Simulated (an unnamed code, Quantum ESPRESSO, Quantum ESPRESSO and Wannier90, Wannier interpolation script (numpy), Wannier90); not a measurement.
# Berry curvature and Hall response of free-standing triangular Re monolayer, spacing 3.288 A

Aim: the intrinsic anomalous Hall and Nernst conductivities of free-standing triangular Re monolayer, spacing 3.288 A, and how far they are converged.

Main program and level: Quantum ESPRESSO and Wannier90; PBE, plane waves, spinors with spin–orbit coupling; Wannier interpolation.

**1. Set-up**

The cell holds 1 atom: 1 Re. Cell: a = 3.288 Å, b = 3.288 Å, c = 14.000 Å, α = 90.0°, β = 90.0°, γ = 120.0°. model lattice. Vacuum lies along c.

 

**2. The state with spin–orbit coupling**

Without spin–orbit coupling the anomalous Hall conductivity of a collinear magnet vanishes, so the run uses two-component states. It also sets the energy scale for the windows of the Wannier step. With the coupling on, the direction of the moments lowers the symmetry and decides which components may be finite.

Starting order: parallel moments, majority spin along (0.00, 0.00, 1.00).

scf.in

```
&control
  calculation = 'scf', prefix = 'w', outdir = './tmp', pseudo_dir = './pseudo'
/
&system
  ibrav = 0, nat = 1, ntyp = 1
  ecutwfc = 61
  occupations = 'smearing', smearing = 'fd', degauss = 0.003675
  nbnd = 29
  noncolin = .true., lspinorb = .true.
  starting_magnetization(1) = 0.100, angle1(1) = 0.0000, angle2(1) = 0.0000
/
&electrons
  conv_thr = 1e-09, mixing_beta = 0.4, mixing_mode = 'plain', electron_maxstep = 100
/
CELL_PARAMETERS angstrom
 3.28800000 0.00000000 0.00000000
 -1.64400000 2.84749200 0.00000000
 0.00000000 0.00000000 14.00000000
ATOMIC_SPECIES
 Re 1.0 Re.upf
ATOMIC_POSITIONS crystal
 Re 0.00000000 0.00000000 0.50000000
K_POINTS automatic
 7 7 1 0 0 0
```

Run with:

```console
> OMP_NUM_THREADS=1 mpirun -n 2 pw.x -nk 2 -in scf.in > scf.out
```

Log:

```text
[excerpt: banner, timings and solver notes left out]
Program PWSCF v.7.5 starts
     bravais-lattice index     =            0
     lattice parameter (alat)  =       6.2134  a.u.
     unit-cell volume          =     884.5430 (a.u.)^3
     number of atoms/cell      =            1
     number of atomic types    =            1
     number of electrons       =        15.00
     number of Kohn-Sham states=           29
     kinetic-energy cutoff     =      61.0000  Ry
     charge density cutoff     =     244.0000  Ry
     scf convergence threshold =      1.0E-09
     mixing beta               =       0.4000
     number of iterations used =            8  plain     mixing
     Exchange-correlation= PBE
                           (   1   4   3   4   0   0   0)
     Noncollinear calculation with spin-orbit
     celldm(1)=   6.213419  celldm(2)=   0.000000  celldm(3)=   0.000000
     celldm(4)=   0.000000  celldm(5)=   0.000000  celldm(6)=   0.000000
     crystal axes: (cart. coord. in units of alat)
               a(1) = (   1.000000   0.000000   0.000000 )
               a(2) = (  -0.500000   0.866026   0.000000 )
               a(3) = (   0.000000   0.000000   4.257908 )
     reciprocal axes: (cart. coord. in units 2 pi/alat)
               b(1) = (  1.000000  0.577350 -0.000000 )
               b(2) = (  0.000000  1.154700  0.000000 )
               b(3) = (  0.000000 -0.000000  0.234857 )
     PseudoPot. # 1 for Re read from file:
     ./pseudo/Re.upf
     Pseudo is Norm-conserving + core correction, Zval = 15.0
     Generated using ONCVPSP code by D. R. Hamann
     atomic species   valence    mass     pseudopotential
     Re               15.00     1.00000     Re( 1.00)
     24 Sym. Ops., with inversion, found
   Cartesian axes
     site n.     atom                  positions (alat units)
         1        Re     tau(   1) = (   0.0000000   0.0000000   2.1289538  )
     number of k points=     8  Fermi-Dirac smearing, width (Ry)=  0.0037
                       cart. coord. in units 2pi/alat
        k(    1) = (   0.0000000   0.0000000   0.0000000), wk =   0.0204082
        k(    2) = (   0.0000000   0.1649572   0.0000000), wk =   0.1224490
        k(    3) = (   0.0000000   0.3299144   0.0000000), wk =   0.1224490
        k(    4) = (   0.0000000   0.4948716   0.0000000), wk =   0.1224490
        k(    5) = (   0.1428571   0.2474358   0.0000000), wk =   0.1224490
        k(    6) = (   0.1428571   0.4123930   0.0000000), wk =   0.2448980
        k(    7) = (   0.1428571   0.5773502   0.0000000), wk =   0.1224490
        k(    8) = (   0.2857143   0.4948716   0.0000000), wk =   0.1224490
[... cut ...]
          k = 0.1429 0.2474 0.0000 (  7112 PWs)   bands (ev):
   -81.4170 -80.4738 -50.9015 -50.7948 -40.3185 -40.2406 -39.3619 -39.2800
    -4.8903  -4.3190  -2.8583  -2.7875  -2.7233  -2.0703  -1.5294  -1.1573
    -0.8941  -0.4015  -0.0674   0.4050   1.5704   2.7079   3.9834   4.2510
     5.1899   5.5585   5.6382   5.9505   8.5281
          k = 0.1429 0.4124 0.0000 (  7126 PWs)   bands (ev):
   -81.4148 -80.4716 -50.9124 -50.8031 -40.3594 -40.2511 -39.3686 -39.3217
    -3.8417  -3.2068  -3.1085  -2.6893  -2.4002  -1.9837  -1.6864  -1.4019
    -0.0235  -0.0083   0.3025   1.1850   3.0918   4.2001   4.9676   5.4527
     5.6787   5.8268   6.6821   7.0247   7.1111
          k = 0.1429 0.5774 0.0000 (  7114 PWs)   bands (ev):
   -81.4139 -80.4706 -50.9172 -50.8068 -40.3775 -40.2558 -39.3716 -39.3400
    -3.8322  -3.2984  -3.1113  -2.4653  -1.9969  -1.5968  -1.2814  -0.6403
    -0.0848   0.1682   1.6636   2.1615   2.4193   3.1412   4.2473   5.5303
     7.1232   7.3219   7.5461   7.5767   7.7242
          k = 0.2857 0.4949 0.0000 (  7108 PWs)   bands (ev):
   -81.4136 -80.4704 -50.9183 -50.8077 -40.3815 -40.2561 -39.3730 -39.3456
    -3.0653  -2.9726  -2.5346  -2.5041  -2.3780  -2.0632  -1.7526  -1.2642
    -0.5499   0.1981   1.6386   2.5916   3.4506   4.0885   4.7547   5.5375
     6.0896   6.3874   7.3044   7.5450   7.8742
     the Fermi energy is    -1.3499 ev
!    total energy              =    -173.51783837 Ry
     estimated scf accuracy    <          6.2E-10 Ry
     smearing contrib. (-TS)   =      -0.00150560 Ry
     internal energy E=F+TS    =    -173.51633277 Ry
     The total energy is F=E-TS. E is the sum of the following terms:
     one-electron contribution =    -338.54835323 Ry
     hartree contribution      =     165.42015371 Ry
     xc contribution           =     -34.25487802 Ry
     ewald contribution        =      33.86674477 Ry
     total magnetization       =     0.00    -0.00     2.51 Bohr mag/cell
     absolute magnetization    =     2.52 Bohr mag/cell
     convergence has been achieved in  18 iterations
     XML data file, charge density, pseudopotentials, collected wavefunctions
     Called by init_run:
     Called by electrons:
     Called by c_bands:
     Called by *egterg:
     Called by h_psi:
                                        0.00s GPU  (     332 calls)
     General routines
     Parallel routines
=------------------------------------------------------------------------------=
   JOB DONE.
=------------------------------------------------------------------------------=
=------------------------------------------------------------------------------=
   JOB DONE.
=------------------------------------------------------------------------------=
```

It took 46 s on 2 MPI ranks of Arm Neoverse V2, shared host.

Numbers from this step:

- Fermi energy: -1.350 eV
- magnetization: 0, 0, 2.51 μB
- absolute magnetization: 2.52 μB

Spin moment in the sphere by atom:

| atom | x (μB) | y (μB) | z (μB) | size |
| --- | --- | --- | --- | --- |
| Re1 | 0.00 | 0.00 | 2.15 | 2.15 |

The run ends ferromagnetic, in the typed pattern.

**3. Reference path**

A path that lies mostly off the mesh serves as the test of the interpolation.

bands.in

```
&control
  calculation = 'bands', prefix = 'w', outdir = './tmp', pseudo_dir = './pseudo', verbosity = 'low'
/
&system
  ibrav = 0, nat = 1, ntyp = 1
  ecutwfc = 61
  occupations = 'smearing', smearing = 'fd', degauss = 0.003675
  nbnd = 29
  noncolin = .true., lspinorb = .true.
  starting_magnetization(1) = 0.100, angle1(1) = 0.0000, angle2(1) = 0.0000
/
&electrons
  conv_thr = 1e-09, mixing_beta = 0.4, mixing_mode = 'plain', electron_maxstep = 100, diago_full_acc = .true.
/
CELL_PARAMETERS angstrom
 3.28800000 0.00000000 0.00000000
 -1.64400000 2.84749200 0.00000000
 0.00000000 0.00000000 14.00000000
ATOMIC_SPECIES
 Re 1.0 Re.upf
ATOMIC_POSITIONS crystal
 Re 0.00000000 0.00000000 0.50000000
K_POINTS crystal_b
4
 0.00000000 0.00000000 0.00000000 10
 0.49999997 0.00000004 0.00000000 10
 0.33333331 0.33333340 0.00000000 10
 0.00000000 0.00000000 0.00000000 10
```

Run with:

```console
> OMP_NUM_THREADS=1 mpirun -n 2 pw.x -nk 2 -in bands.in > bands.out
```

Log:

```text
[excerpt: banner, timings and solver notes left out]
[banner, memory and clock lines left out]
     bravais-lattice index     =            0
     lattice parameter (alat)  =       6.2134  a.u.
     unit-cell volume          =     884.5430 (a.u.)^3
     number of atoms/cell      =            1
     number of atomic types    =            1
     number of electrons       =        15.00
     number of Kohn-Sham states=           29
     kinetic-energy cutoff     =      61.0000  Ry
     charge density cutoff     =     244.0000  Ry
     Exchange-correlation= PBE
[...]
-0.9026  -0.7250  -0.2087   0.0824   0.6438   1.0917   2.9695   3.2353
     4.0080   4.3103   4.6722   5.0213   7.5261
          k = 0.0000 0.0000 0.0000 (  7139 PWs)   bands (ev):
   -81.4198 -80.4766 -50.8875 -50.7840 -40.2652 -40.2271 -39.3527 -39.2250
    -6.3396  -5.7916  -3.1268  -2.5795  -1.8273  -1.7958  -1.7429  -0.9151
    -0.9046  -0.7172  -0.4896   0.4137   0.4829   0.9157   2.9113   3.1768
     3.9361   4.2317   4.6167   4.9681   7.4533
     XML data file, pseudopotentials, collected wavefunctions
                                        0.00s GPU  (     942 calls)
                                        0.00s GPU  (     942 calls)
```

Wall time 74 s (2 MPI ranks); 2.5 min of CPU time.

**4. Non-self-consistent run**

This interface needs every point of a uniform mesh, without symmetry, and many empty states for the outer window.

nscf.in

```
&control
  calculation = 'nscf', prefix = 'w', outdir = './tmp', pseudo_dir = './pseudo', verbosity = 'low'
/
&system
  ibrav = 0, nat = 1, ntyp = 1
  ecutwfc = 61
  occupations = 'smearing', smearing = 'fd', degauss = 0.003675
  nbnd = 89
  noncolin = .true., lspinorb = .true.
  starting_magnetization(1) = 0.100, angle1(1) = 0.0000, angle2(1) = 0.0000
  nosym = .true., noinv = .true.
/
&electrons
  conv_thr = 1e-09, mixing_beta = 0.4, mixing_mode = 'plain', electron_maxstep = 100, diago_full_acc = .true.
/
CELL_PARAMETERS angstrom
 3.28800000 0.00000000 0.00000000
 -1.64400000 2.84749200 0.00000000
 0.00000000 0.00000000 14.00000000
ATOMIC_SPECIES
 Re 1.0 Re.upf
ATOMIC_POSITIONS crystal
 Re 0.00000000 0.00000000 0.50000000
K_POINTS crystal
25
 0.0000000000 0.0000000000 0.0000000000 0.04000000
 0.0000000000 0.2000000000 0.0000000000 0.04000000
 0.0000000000 0.4000000000 0.0000000000 0.04000000
 ... (the rest of the uniform mesh)
```

Run with:

```console
> OMP_NUM_THREADS=1 mpirun -n 2 pw.x -nk 2 -in nscf.in > nscf.out
```

Log:

```text
[excerpt: banner, timings and solver notes left out]
[banner, memory and clock lines left out]
     bravais-lattice index     =            0
     lattice parameter (alat)  =       6.2134  a.u.
     unit-cell volume          =     884.5430 (a.u.)^3
     number of atoms/cell      =            1
     number of atomic types    =            1
     number of electrons       =        15.00
     number of Kohn-Sham states=           89
     kinetic-energy cutoff     =      61.0000  Ry
     charge density cutoff     =     244.0000  Ry
[...]
17.0063  17.0520  17.3154  17.4647  17.4819  17.6177  17.7003  18.0200
    18.1671  18.2858  19.1956  19.8064  20.0792  20.4690  20.9216  21.2070
    21.5656  21.6785  22.0096  22.0478  22.3799  22.4522  22.9824  23.0485
    23.0896  23.2194  23.4173  23.4483  23.4815  23.6875  23.9238  24.1995
    24.3738
     the Fermi energy is    -1.3199 ev
     (compare with:    -1.3499 eV, computed in scf)
     XML data file, pseudopotentials, collected wavefunctions
                                        0.00s GPU  (    1062 calls)
                                        0.00s GPU  (    1062 calls)
```

Wall time 5 min (2 MPI ranks).

**5. Overlaps, projections and spin matrices**

Overlaps between neighbouring points give spreads and the position operator; the spin matrices serve the spin current.

pw2wan.in

```
&inputpp
  outdir = './tmp', prefix = 'w', seedname = 'w'
  write_mmn = .true., write_amn = .true., write_spn = .true., spn_formatted = .true.
/
```

Run with:

```console
> OMP_NUM_THREADS=1 mpirun -n 2 pw2wannier90.x -in pw2wan.in > pw2wannier90.out
```

Log:

```text
[excerpt: banner, timings and solver notes left out]
[banner, memory and clock lines left out]
     Reading nscf_save data
     ./tmp/w.save/
     IMPORTANT: XC functional enforced from input :
     Exchange-correlation= PBE
                           (   1   4   3   4   0   0   0)
     Any further DFT definition will be discarded
     Please, verify this is what you really want
     Reading collected, re-writing distributed wavefunctions
      Spin CASE ( non-collinear )
  Wannier mode is: standalone
  -----------------
  *** Reading nnkp
  -----------------
[...]
0.000000    0.000000    2.128954  1  1  1    1.000000
[... cut ...]
  *** Compute  A projections
  Number of local k points =       25
  AMN calculated
  ---------------
  *** Compute  M
  ---------------
  Number of local k points =       25
  MMN calculated
  ------------------
  *** Compute  Spin
  ------------------
  Number of local k points =       25
  SPIN calculated
  *** Orbital terms are not computed
  *** SHC terms are not computed
  ----------------
  *** Write bands
  ----------------
  *** Plot info is not printed
  *** Parity info is not printed
  ------------
  *** Stop pp
  ------------
     Internal routines:
     Internal routines:
```

Elapsed: 32 s, on 2 MPI ranks; 65 s of CPU time.

**6. A changed input**

This run tests a mistake that is easy to make.

w.win

```
num_wann = 16
num_bands = 81
exclude_bands = 1-8
dis_win_max = 23.09
dis_froz_max = 1.65
dis_num_iter = 40
dis_conv_tol = 1e-7
dis_mix_ratio = 0.8
num_iter = 0
conv_tol = 1e-6
conv_window = 4
num_print_cycles = 50
guiding_centres = true
spinors = true
spn_formatted = true
write_u_matrices = true
begin projections
f=0.000000,0.000000,0.500000:s;p;d
end projections
begin unit_cell_cart
ang
 3.28800000 0.00000000 0.00000000
 -1.64400000 2.84749200 0.00000000
 0.00000000 0.00000000 14.00000000
end unit_cell_cart
begin atoms_frac
Re 0.00000000 0.00000000 0.50000000
end atoms_frac
mp_grid = 5 5 1
begin kpoints
 0.0000000000 0.0000000000 0.0000000000
 0.0000000000 0.2000000000 0.0000000000
 0.0000000000 0.4000000000 0.0000000000
 ... (the rest of the uniform mesh)
end kpoints
```

Run with:

```console
> OMP_NUM_THREADS=1 wannier90.x w > wannier90_bad.out
```

Log:

```text
[excerpt: banners, tables of k-points and intermediate centres left out]
                                    SYSTEM
                                    ------
                              Lattice Vectors (Ang)
                    a_1     3.288000   0.000000   0.000000
                    a_2    -1.644000   2.847492   0.000000
                    a_3     0.000000   0.000000  14.000000
                   Unit Cell Volume:     131.07575  (Ang^3)
                        Reciprocal-Space Vectors (Ang^-1)
                    b_1     1.910944   1.103284  -0.000000
                    b_2     0.000000   2.206568   0.000000
                    b_3     0.000000  -0.000000   0.448799
 *----------------------------------------------------------------------------*
 |   Site       Fractional Coordinate          Cartesian Coordinate (Ang)     |
 +----------------------------------------------------------------------------+
 | re   1   0.00000   0.00000   0.50000   |    0.00000   0.00000   7.00000    |
 *----------------------------------------------------------------------------*
                                ------------
                                K-POINT GRID
                                ------------
[... cut ...]
 *------------------------------- DISENTANGLE --------------------------------*
 |  Using band disentanglement                :                 T             |
 |  Total number of iterations                :                40             |
 |  Mixing ratio                              :             0.800             |
 |  Convergence tolerence                     :         1.000E-07             |
 |  Convergence window                        :                 3             |
 *----------------------------------------------------------------------------*
 *---------------------------------- K-MESH ----------------------------------*
 +----------------------------------------------------------------------------+
 |                    Distance to Nearest-Neighbour Shells                    |
 |                    ------------------------------------                    |
 |          Shell             Distance (Ang^-1)          Multiplicity         |
 |          -----             -----------------          ------------         |
 +----------------------------------------------------------------------------+
 | The b-vectors are chosen automatically                                     |
 | The following shells are used:                       1,  2                 |
 +----------------------------------------------------------------------------+
 |                        Shell   # Nearest-Neighbours                        |
 |                        -----   --------------------                        |
 |                          1               6                                 |
 |                          2               2                                 |
 +----------------------------------------------------------------------------+
 | Completeness relation is fully satisfied [Eq. (B1), PRB 56, 12847 (1997)]  |
 +----------------------------------------------------------------------------+
 |                  b_k Vectors (Ang^-1) and Weights (Ang^2)                  |
 |                  ----------------------------------------                  |
 |            No.         b_k(x)      b_k(y)      b_k(z)        w_b           |
 |            ---        --------------------------------     --------        |
 +----------------------------------------------------------------------------+
 |                           b_k Directions (Ang^-1)                          |
 |                           -----------------------                          |
 |            No.           x           y           z                         |
 |            ---        --------------------------------                     |
 +----------------------------------------------------------------------------+
 Starting a new Wannier90 calculation ...
 Reading overlaps from w.mmn
 Reading projections from w.amn
 Exiting.......
 w.amn has too many projections to be used without selecting a subset
 (rank: 0)
```

The input was rejected at the start.

The program's message: “w.amn has too many projections to be used without selecting a subset”

The fault put into the input: num_wann against the projections.

The number of functions must equal the number of projections that were written, unless a subset of them is selected.

[end of part 1 of 3]

[Logs and program files are shortened in this print: banners, set-up blocks, solver, clock and traceback lines can be left out without a mark of their own.]

[Logs are printed without paths, hosts, clocks, repeated set-up lines and the standing remarks that a program may print on its own settings, such as how far it seeks lower states.]

[Hosts, paths, dates, database ids (printed as entryN), source tags and the programs' standing remarks are cut or masked in the printed files.]

[Where a cell is said to come from a database of computed structures, the database is the Materials Project.]

[Lattice constants of own cells that a recipe calls measured were typed without a cited source.]
